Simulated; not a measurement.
# Pd(100) / 3 layers Au(100) / Pd(100): conductance against the energy step

A convergence study of Pd(100) / 3 layers Au(100) / Pd(100) over the energy step.

Calculated with an electronic-structure code; plane-wave DFT, PBE, PAW files; ballistic transport by layer matching (Landauer), zero bias.

### 1. The structure

The cell holds 12 atoms: 9 Pd and 3 Au. Cell: a = 2.751 Å, b = 2.751 Å, c = 24.229 Å, α = 90.0°, β = 90.0°, γ = 90.0°. It derives from Pd and Au. Regions: lead, 9 atoms (9 Pd); films, 3 atoms (3 Au). The structure is stacked along c, and the current runs across the ab planes.

### 2. Rung 1

This rung of a ladder sets the energy step to 0.038 eV. Energies from -0.27 to 0.27 eV in steps of 0.038 eV cover the slope of the Fermi function at 300 K, so the program can form a conductance.

File input.yaml:

```yaml
crystal:
  lattice:
    - [2.7505039575, 0.0, 0.0]
    - [0.0, 2.7505039575, 0.0]
    - [0.0, 0.0, 24.2285729304]
  atoms:
    - { symbol: Pd, position: [0.0, 0.0, 0.0401364952] }
    - { symbol: Pd, position: [0.5, 0.5, 0.1204094855] }
    - { symbol: Pd, position: [0.0, 0.0, 0.2006824758] }
    - { symbol: Pd, position: [0.5, 0.5, 0.2809554661] }
    - { symbol: Au, position: [0.0, 0.0, 0.3673491424] }
    - { symbol: Au, position: [0.5, 0.5, 0.4598635048] }
    - { symbol: Au, position: [0.0, 0.0, 0.5523778673] }
    - { symbol: Pd, position: [0.5, 0.5, 0.6387715436] }
    - { symbol: Pd, position: [0.0, 0.0, 0.7190445339] }
    - { symbol: Pd, position: [0.5, 0.5, 0.7993175242] }
    - { symbol: Pd, position: [0.0, 0.0, 0.8795905145] }
    - { symbol: Pd, position: [0.5, 0.5, 0.9598635048] }
kpoints:
  mp_grid: { grid: [11, 11, 1] }
hamiltonian:
  xc: pbe
scf:
  occupations: { method: fermi_dirac, width: 0.1 }
output:
  transmission:
    leads: [[0, 1]]
    kmesh: [18, 18]
    e_range: [-0.27, 0.27]
    de: 0.038
```

Run with:

```
dft run input.yaml --threads 4 --pin off --max-ram 8192MiB --backend cpu --events-out ev --progress --plain --runs-dir out
```

Numbers of over 12 decimals in the logs are rounded to 6 here.

The program printed:

```text
Engine: dft, x86_64-unknown-linux-gnu
Pseudopotentials: kind: paw
Pseudopotential: Pd, paw, valence charge 18, recommended cutoff 420 eV (normal), Pd.paw
Pseudopotential: Au, paw, valence charge 19, recommended cutoff 420 eV (normal), Au.paw
Functional definition: PBE
  parameter kappa = 0.804
  parameter beta = 0.066725
  exchange = pbe_x(kappa = kappa, mu = beta*pi^2/3)
  correlation = pbe_c(beta = beta)
Crystal: 12 atoms, lattice volume = 183.296 Å³
Basis set: ecut = 420 eV, 3653 PW (Γ)
Bands: 132, of which v1, the nominal top of the filled ones, is band 110 counted from 1 (109 counted from 0)
Symmetry: 16 space group operations
Space group: P4/mmm (ITA 123), of the structure as read, at distance tolerance 5.7e-5 Å
k-points: 21 of 121
Non-local potential: Pd, projectors of the file, l = 0: 2, l = 1: 2, l = 2: 2, l = 3: 1
Non-local potential: Au, projectors of the file, l = 0: 3, l = 1: 2, l = 2: 2, l = 3: 1
PAW form: soft (Blöchl's): semilocal exchange-correlation on the pseudo side does not see the compensation charge
PAW one-centre angular grid: Pd, 590 points (default); XC on 64 Gauss nodes
PAW one-centre angular grid: Au, 590 points (default); XC on 64 Gauss nodes
Initial density: superposition of atomic densities (neutral atoms: chi_scale 0, normalization atom), corrected by the library's trained network
Initial wavefunctions: pseudopotential atomic-orbital guess
Functional: x = pbe(κ = 0.804, μ = 0.219515), c = pbe(β = 0.066725)
SCF iter   1: F=—  HF=-102203.854085 eV  |F-HF|=—  |Δ(HF+E_count)|=         —  Δρ=1.28e-2  dr2=7.79e0  ethr=1.77e-3  ⟨swp⟩=5.3  Hψ=9762  notcnv=0  defer=132
preconditioner: auto → Kerker (q_TF=auto, 2.810 Å⁻¹)  [metal: Δε(μ)=0.017 eV  Ē_g=9.474 eV  σ=0.100 eV  W_gap=0.04  n_scr=72 (ndim 8)  ℏωp=30.4 eV  f_vac=0.000  D(μ)=18.22/eV (n_scr^D=224)]
SCF iter   2: F=—  HF=-102203.825782 eV  |F-HF|=—  |Δ(HF+E_count)|=   2.83e-2  Δρ=5.87e-3  dr2=2.98e0  ethr=1.77e-3  ⟨swp⟩=1.0  Hψ=3192  notcnv=0  defer=132
SCF iter   3: F=—  HF=-102203.805982 eV  |F-HF|=—  |Δ(HF+E_count)|=   1.98e-2  Δρ=1.54e-3  dr2=3.79e-1  ethr=1.36e-3  ⟨swp⟩=1.0  Hψ=2548  notcnv=0  defer=132
SCF iter   4: F=—  HF=-102203.802011 eV  |F-HF|=—  |Δ(HF+E_count)|=   3.97e-3  Δρ=6.54e-4  dr2=8.65e-3  ethr=1.73e-4  ⟨swp⟩=1.0  Hψ=2548  notcnv=0  defer=136
SCF iter   5: F=—  HF=-102203.801698 eV  |F-HF|=—  |Δ(HF+E_count)|=   3.13e-4  Δρ=1.86e-4  dr2=1.93e-3  ethr=3.95e-6  ⟨swp⟩=1.0  Hψ=2548  notcnv=0  defer=136
SCF iter   6: F=—  HF=-102203.801658 eV  |F-HF|=—  |Δ(HF+E_count)|=   4.03e-5  Δρ=1.05e-4  dr2=2.76e-4  ethr=8.83e-7  ⟨swp⟩=1.0  Hψ=2548  notcnv=0  defer=136
SCF iter   7: F=—  HF=-102203.801659 eV  |F-HF|=—  |Δ(HF+E_count)|=   1.20e-6  Δρ=2.88e-5  dr2=1.37e-5  ethr=1.26e-7  ⟨swp⟩=1.0  Hψ=2548  notcnv=0  defer=136
SCF iter   8: F=—  HF=-102203.801687 eV  |F-HF|=—  |Δ(HF+E_count)|=   2.75e-5  Δρ=1.62e-5  dr2=4.32e-6  ethr=6.28e-9  ⟨swp⟩=1.2  Hψ=2645  notcnv=0  defer=143
SCF iter   9: F=—  HF=-102203.801687 eV  |F-HF|=—  |Δ(HF+E_count)|=   6.64e-8  Δρ=4.81e-6  dr2=1.27e-7  ethr=1.97e-9  ⟨swp⟩=1.0  Hψ=2548  notcnv=0  defer=143
SCF iter  10: F=-102203.801687 eV  HF=-102203.801687 eV  |F-HF|=2.48e-8  |Δ(HF+E_count)|=   7.65e-9  Δρ=1.86e-6  dr2=2.64e-8  ethr=4.57e-11  ⟨swp⟩=8.4  Hψ=8760  notcnv=0
SCF 1 converged in 10 iterations: F = -102203.801687 eV  dr2 = 2.64e-8
  greatest PAW one-centre occupation: 1.000 electrons in one spin orbital (limit 2), on the Au atom at site 6 (counted from 0), in its partial waves of l = 0
transmission: 209 of 2090 steps passed
transmission: 418 of 2090 steps passed
[...]
transmission: 2090 of 2090 steps passed
SCF converged after 10 iterations
Free energy (F): -102203.801687 eV
Harris-Foulkes:  -102203.801687 eV  (|F-HF|=2.48e-8)
Internal energy: -102203.215304 eV  (E = F + TS)
E sigma→0 (E₀):  -102203.508495 eV
Entropy (-TS):   -0.586382 eV (-48.865 meV/atom)
Fermi energy:    20.090843 eV
--- Per-component energies (eV) ---
  E_band       = -1827.708177
  E_kinetic    = 6443.962699
  E_local      = -21455.699885  (includes V_loc(G=0)·N_el)
  E_nonlocal   = 2177.067312
  E_hartree    = 8895.683957
  E_xc         = -2205.390421
  E_vxc        = -2734.905055  (∫ρ·V_xc dr)
  E_paw        = -62872.420141  (= ΣΔE_a)
  E_vpaw       = -4049.506072  (= ΣTr[D̂ρ^β])
  E_aug_tail   = 0.006362  (compensation charges beyond the density's cutoff)
  E_ewald      = -33186.425188
  E_smearing   = -0.586382  (= −TS)
  E_closure    = -0.000000  (closes the sum)
  Σ components = -102203.801687   (vs F -102203.801687, Δ=0.00e0)
--- Band table (eV; the first three rows and the last of 21) ---
  k-point 0: bands = [... 106 lower, 19.4559, 19.6387, 19.6647, 19.6647, 19.8051, 19.9291, 19.9920, 20.0289, ... 18 higher]
  k-point 1: bands = [... 106 lower, 19.4193, 19.4929, 19.6727, 19.7061, 19.7299, 19.8665, 19.8926, 19.9764, ... 18 higher]
  k-point 2: bands = [... 106 lower, 19.2921, 19.3338, 19.3515, 19.5338, 19.7050, 19.9046, 20.0617, 20.1475, ... 18 higher]
  k-point 20: bands = [... 106 lower, 20.3516, 20.3658, 22.1991, 23.2721, 23.5404, 23.5871, 24.4331, 24.5505, ... 18 higher]
--- Transmission ---
  basis      : 69 plane waves across, 38 finite elements along
  points     : 55, standing for a mesh of 18 x 18
  filling    : by the input's occupations and mesh, since the crystals that have channels conduct as metals do. If one of these is a semiconductor, that mesh has misplaced its level
  energies   : 15 from -0.270000 to 0.262000 eV about the Fermi level, 0.038000 eV apart; the leads are filled to 0.000000 eV, and channels, transmission and decay are at -0.004000 eV
  crystal 0  : Pd1, at the sites [0, 1], period 1.9449 Å, over 17.50 Å; its Hamiltonian steps by up to 1.3 meV
    offset         : up to 0.0000 Å between an atom of the period and one for which it stands
    filled         : 33.6 meV over the level at which it is neutral
    channels       : 1.595679e0 a spin
    conductance    : 1.5841e15 S/m² at 300 K; may be off by some 0.0 % by where its bands' edges are placed, 11.2 % from the k-mesh, 11.1 % from the distance to neutral
    slowest decay  : 0.0209 /Å at (0.5000, 0.1667)
  junction   : crystal 0 to crystal 0, -0.70 to 21.59 Å
    transmission   : 5.522881e-1 a spin
    conductance    : 5.6267e14 S/m² at 300 K (6.1773e14 on every other point, 5.6441e14 on every other energy)
    error estimate : 0.3 % from the energy spacing and 0.0 % from band edges of the leads and from resonances (wavevectors taken as independent; lower de), 10.4 % from the k-mesh, 0.2 % from the steps of its leads' Hamiltonians or their offsets (lay more layers), 0.0 % from the distance to neutral
    resistance     : 1.1460e-3 Ω µm² beyond half of each lead's own
```

Wall time 47 s (4 threads of Intel Xeon Platinum 8259CL at 2.50GHz (Skylake/Cascade Lake), shared host); peak memory 0.97 GiB.

Reading the cycles: dr2 is the Hartree energy of the density residual (eV), the measure of convergence; HF is the Harris–Foulkes estimate of the energy, which meets the free energy F at convergence.

Numbers from this step:

```yaml
free_energy: -102203.8017 eV
energy_at_zero_smearing: -102203.5085 eV
fermi_energy: 20.09 eV
cell_area: 7.565 Å²
step_of_the_lead_s_potential: 1.3 meV
ballistic_conductance_of_the_lead: 1.58e15 S/m²
estimated_errors_of_the_lead_s_conductance: 0, 11.2, 11.1 % (band edges, k-mesh, distance from neutral)
lead_conductance_per_cell: 1.547 G₀
conductance_of_the_junction: 5.63e14 S/m²
junction_conductance_per_cell: 0.5494 G₀
estimated_errors_of_the_junction_s_conductance: 0.3, 0, 10.4, 0.2, 0 % (energy step, band edges, k-mesh, leads' steps, distance from neutral)
area_resistance_that_the_stack_adds_contact_term_taken_off_spin_by_spin: 1.146 fΩ m²
```

Per spin. Table of transmission, zone mean by energy, zero at the Fermi level:

| energy (eV) | transmission, zone mean |
| --- | --- |
| -0.270 | 0.702 |
| -0.232 | 0.670 |
| -0.194 | 0.644 |
| -0.156 | 0.612 |
| -0.118 | 0.578 |
| -0.080 | 0.543 |
| -0.042 | 0.539 |
| -0.004 | 0.552 |
| 0.034 | 0.549 |
| 0.072 | 0.548 |
| 0.110 | 0.545 |
| 0.148 | 0.545 |
| 0.186 | 0.544 |
| 0.224 | 0.543 |
| 0.262 | 0.543 |

Per spin. Open channels, zone mean, lead against energy, zero at the Fermi level:

| energy (eV) | open channels, zone mean, lead |
| --- | --- |
| -0.270 | 2.43 |
| -0.232 | 2.47 |
| -0.194 | 2.53 |
| -0.156 | 2.31 |
| -0.118 | 2.19 |
| -0.080 | 1.94 |
| -0.042 | 1.69 |
| -0.004 | 1.60 |
| 0.034 | 1.34 |
| 0.072 | 1.18 |
| 0.110 | 1.08 |
| 0.148 | 0.904 |
| 0.186 | 0.892 |
| 0.224 | 0.917 |
| 0.262 | 0.707 |

Transmission over k1 and k2. At -0.0040 eV from the Fermi level (the log's summary may quote the solved energy on the other side of it).

Values, 12 rows by 16 columns, each cell a mean:
```
0.08 0.03 0.02 0.03 0.02 0.00 0.00 0.30 0.33 0.26 0.00 0.00 0.02 0.03 0.02 0.03
0.01 0.03 0.22 0.66 0.64 0.64 0.65 0.96 1.00 0.92 0.65 0.64 0.64 0.66 0.15 0.04
0.02 0.03 0.32 0.96 0.98 0.99 0.99 0.99 0.99 0.99 0.99 0.99 0.97 0.96 0.21 0.03
0.00 0.00 0.32 0.97 1.00 1.00 1.00 0.99 1.00 1.00 1.00 1.00 1.00 0.97 0.21 0.00
0.00 0.07 0.55 0.99 0.99 1.00 0.99 0.94 0.89 0.94 1.00 1.00 0.99 0.99 0.48 0.04
0.00 0.22 1.00 1.00 0.99 1.00 0.97 0.81 0.73 0.82 0.97 0.99 0.99 1.00 1.00 0.11
0.00 0.15 0.77 0.99 0.99 1.00 0.99 0.90 0.83 0.91 0.99 0.99 0.99 0.99 0.74 0.07
0.00 0.00 0.32 0.98 1.00 1.00 1.00 0.99 0.98 0.99 1.00 1.00 1.00 0.97 0.21 0.00
0.02 0.02 0.32 0.96 0.98 1.00 1.00 0.99 0.99 0.99 1.00 1.00 0.98 0.96 0.21 0.02
0.02 0.04 0.33 0.97 0.96 0.97 0.98 1.00 1.00 0.99 0.98 0.97 0.96 0.98 0.22 0.04
0.04 0.03 0.01 0.02 0.01 0.00 0.00 0.59 0.67 0.52 0.00 0.00 0.01 0.02 0.01 0.03
0.13 0.08 0.01 0.03 0.02 0.00 0.00 0.00 0.00 0.00 0.00 0.01 0.02 0.02 0.01 0.09
```
Columns: k1 (b1) from -0.5 to 0.444; rows upwards: k2 (b2) from -0.5 to 0.444.

The lead's potential steps by 1.3 meV from period to period, small in itself. The program estimates the junction's conductance to 10 % from the k-mesh, 0 % from the leads' distance from neutral and 0.2 % from their steps.

By hand: 1/G − 1/G_lead = 1/0.5627 − 1/1.584 = 1.15 fΩ m² with G in 10¹⁵ S/m².

### 3. Rung 2

This rung of a ladder sets the energy step to 0.026 eV.

Edit input.yaml of step 2 so:

```diff
@@ -29,2 +29,2 @@
     e_range: [-0.27, 0.27]
-    de: 0.038
+    de: 0.026
```

The program printed:

```text
[...]
Crystal: 12 atoms, lattice volume = 183.296 Å³
Basis set: ecut = 420 eV, 3653 PW (Γ)
Bands: 132, of which v1, the nominal top of the filled ones, is band 110 counted from 1 (109 counted from 0)
[... 1 set-up line as in the run before ...]
[...]
k-points: 21 of 121
[...]
--- Transmission ---
  basis      : 69 plane waves across, 38 finite elements along
  points     : 55, standing for a mesh of 18 x 18
[...]
filled         : 33.8 meV over the level at which it is neutral
    channels       : 1.669753e0 a spin
[...]
slowest decay  : 0.0400 /Å at (0.5000, 0.0000)
  junction   : crystal 0 to crystal 0, -0.70 to 21.59 Å
    transmission   : 5.527015e-1 a spin
[...]
resistance     : 1.1461e-3 Ω µm² beyond half of each lead's own
[key lines of the parts left out:]
SCF converged after 10 iterations
Free energy (F): -102203.801687 eV
Fermi energy:    20.090843 eV
```

The job ended after 43 s (4 threads; peak memory 0.97 GiB; 2.5 min of CPU time).

This step gave:

```
estimated errors of the junction's conductance : 0, 0, 10.4, 0.2, 0 % (energy step, band edges, k-mesh, leads' steps, distance from neutral)
```

The conductance of the junction is 5.6e14 S/m², 0.0071 % under the 5.6e14 S/m² of the last finished run, within the error estimates, leads' steps apart, of 10 and 10 %.

### 4. Rung 3

This rung of a ladder sets the energy step to 0.013 eV.

Edit input.yaml of step 3 so:

```diff
@@ -29,2 +29,2 @@
     e_range: [-0.27, 0.27]
-    de: 0.026
+    de: 0.013
```

The program printed:

```text
[...]
Crystal: 12 atoms, lattice volume = 183.296 Å³
Basis set: ecut = 420 eV, 3653 PW (Γ)
Bands: 132, of which v1, the nominal top of the filled ones, is band 110 counted from 1 (109 counted from 0)
[... 1 set-up line as in the run before ...]
[...]
k-points: 21 of 121
[...]
--- Transmission ---
  basis      : 69 plane waves across, 38 finite elements along
  points     : 55, standing for a mesh of 18 x 18
[...]
filled         : 33.7 meV over the level at which it is neutral
    channels       : 1.546296e0 a spin
[...]
slowest decay  : 0.0158 /Å at (0.4444, 0.2222)
  junction   : crystal 0 to crystal 0, -0.70 to 21.59 Å
    transmission   : 5.510413e-1 a spin
[...]
resistance     : 1.1461e-3 Ω µm² beyond half of each lead's own
[key lines of the parts left out:]
SCF converged after 10 iterations
Free energy (F): -102203.801687 eV
Fermi energy:    20.090843 eV
```

The job ended after 61 s (4 threads; peak memory 0.97 GiB; 3.7 min of CPU time).

Per spin. Transmission, zone mean against energy, zero at the Fermi level:

| energy (eV) | transmission, zone mean |
| --- | --- |
| -0.270 | 0.702 |
| -0.244 | 0.704 |
| -0.218 | 0.661 |
| -0.192 | 0.640 |
| -0.166 | 0.617 |
| -0.140 | 0.606 |
| -0.114 | 0.574 |
| -0.088 | 0.545 |
| -0.062 | 0.538 |
| -0.036 | 0.552 |
| -0.023 | 0.554 |
| -0.010 | 0.553 |
| 0.003 | 0.551 |
| 0.029 | 0.550 |
| 0.055 | 0.548 |
| 0.081 | 0.548 |
| 0.107 | 0.545 |
| 0.133 | 0.545 |
| 0.159 | 0.544 |
| 0.185 | 0.544 |
| 0.211 | 0.544 |
| 0.237 | 0.543 |
| 0.263 | 0.543 |

The conductance of the junction is 5.6e14 S/m², 0 % under the 5.6e14 S/m² of the last finished run, within the error estimates, leads' steps apart, of 10 and 10 %.

### 5. Rung 4

This rung of a ladder sets the energy step to 0.0065 eV.

Edit input.yaml of step 4 so:

```diff
@@ -29,2 +29,2 @@
     e_range: [-0.27, 0.27]
-    de: 0.013
+    de: 0.0065
```

The program printed:

```text
[...]
Crystal: 12 atoms, lattice volume = 183.296 Å³
Basis set: ecut = 420 eV, 3653 PW (Γ)
Bands: 132, of which v1, the nominal top of the filled ones, is band 110 counted from 1 (109 counted from 0)
[... 1 set-up line as in the run before ...]
[...]
k-points: 21 of 121
[...]
--- Transmission ---
  basis      : 69 plane waves across, 38 finite elements along
  points     : 55, standing for a mesh of 18 x 18
[...]
filled         : 33.7 meV over the level at which it is neutral
    channels       : 1.546296e0 a spin
[...]
slowest decay  : 0.0158 /Å at (0.4444, 0.2222)
  junction   : crystal 0 to crystal 0, -0.70 to 21.59 Å
    transmission   : 5.510413e-1 a spin
[...]
resistance     : 1.1461e-3 Ω µm² beyond half of each lead's own
[key lines of the parts left out:]
SCF converged after 10 iterations
Free energy (F): -102203.801687 eV
Fermi energy:    20.090843 eV
```

Elapsed: 93 s, on 4 threads; peak memory 0.97 GiB; 5.9 min of CPU time.

The conductance of the junction is 5.6e14 S/m², 0 % under the 5.6e14 S/m² of the last finished run, within the error estimates, leads' steps apart, of 10 and 10 %.

### 6. All levels side by side

Times are for 4 threads of Intel Xeon Platinum 8259CL at 2.50GHz (Skylake/Cascade Lake), shared host. The runs compared:

| no. | rung (eV) | conductance of the junction (S/m²) | area resistance that the stack adds (contact term taken off, spin by spin) (fΩ m²) | time | memory (GiB) |
| --- | --- | --- | --- | --- | --- |
| 1 | 0.0065 | 5.63e14 | 1.146 | 93 s | 0.97 |
| 2 | 0.013 | 5.63e14 | 1.146 | 61 s | 0.97 |
| 3 | 0.026 | 5.63e14 | 1.146 | 43 s | 0.97 |
| 4 | 0.038 | 5.63e14 | 1.146 | 47 s | 0.97 |

The runs together. Transmission, zone mean against energy, zero at the Fermi level:

| energy (eV) | 0.0065 | 0.013 | 0.026 | 0.038 |
| --- | --- | --- | --- | --- |
| -0.25050 | 0.690 | 0.698 | 0.704 | 0.686 |
| -0.24400 | 0.704 | 0.704 | 0.704 | 0.680 |
| -0.22450 | 0.664 | 0.665 | 0.672 | 0.665 |
| -0.19850 | 0.649 | 0.647 | 0.645 | 0.647 |
| -0.17250 | 0.623 | 0.622 | 0.623 | 0.626 |
| -0.15300 | 0.612 | 0.612 | 0.612 | 0.609 |
| -0.12700 | 0.584 | 0.584 | 0.590 | 0.586 |
| -0.10100 | 0.567 | 0.567 | 0.560 | 0.562 |
| -0.07500 | 0.541 | 0.541 | 0.541 | 0.542 |
| -0.04900 | 0.535 | 0.535 | 0.545 | 0.539 |
| -0.02950 | 0.556 | 0.553 | 0.552 | 0.543 |
| -0.02300 | 0.554 | 0.554 | 0.552 | 0.545 |
| -0.00350 | 0.552 | 0.552 | 0.552 | 0.552 |
| 0.00300 | 0.551 | 0.551 | 0.552 | 0.552 |
| 0.02250 | 0.550 | 0.550 | 0.550 | 0.550 |
| 0.04850 | 0.549 | 0.549 | 0.549 | 0.549 |
| 0.07450 | 0.548 | 0.548 | 0.548 | 0.548 |
| 0.10050 | 0.546 | 0.546 | 0.546 | 0.546 |
| 0.12650 | 0.545 | 0.545 | 0.545 | 0.545 |
| 0.15250 | 0.545 | 0.545 | 0.545 | 0.545 |
| 0.17200 | 0.544 | 0.544 | 0.544 | 0.544 |
| 0.19800 | 0.544 | 0.544 | 0.544 | 0.544 |
| 0.22400 | 0.543 | 0.543 | 0.543 | 0.543 |
| 0.25000 | 0.543 | 0.543 | 0.543 | 0.543 |

### 7. Summary of results

| Item | Value |
| --- | --- |
| conductance, energy step 0.038 | 0.5627×10¹⁵ S/m² |
| conductance, energy step 0.026 | 0.5626×10¹⁵ S/m² |
| conductance, energy step 0.013 | 0.5626×10¹⁵ S/m² |
| conductance, energy step 0.0065 | 0.5626×10¹⁵ S/m² |

What this shows: Over the ladder the conductance spans 0.0071 %. Distance from the last rung (0.0065, 93 s): 0.038: 0.0071 % in 47 s; 0.026: 0 % in 43 s; 0.013: 0 % in 61 s. From 0.038 on, every rung lies within 2 % of the last, at 50 % of its time. The area resistance, a difference of two terms and so more sensitive, spans 1.15 to 1.15 fΩ m² over the rungs at advised settings. The last rung is a reference, not a proven limit, and errors from the settings that all rungs share don't show in this ladder. Spin-orbit coupling is left out, which matters for Au. The program's error estimate for the conductance, leads' steps apart, is near 10 %. Au(100) is compressed by 4.6 % in plane to fit Pd(100), at its own atomic volume.

[Logs are printed without paths, hosts, clocks, repeated set-up lines and the standing remarks that a program may print on its own settings, such as how far it seeks lower states.]

[Hosts, paths, dates, database ids (printed as entryN), source tags and the programs' standing remarks are cut or masked in the printed files.]
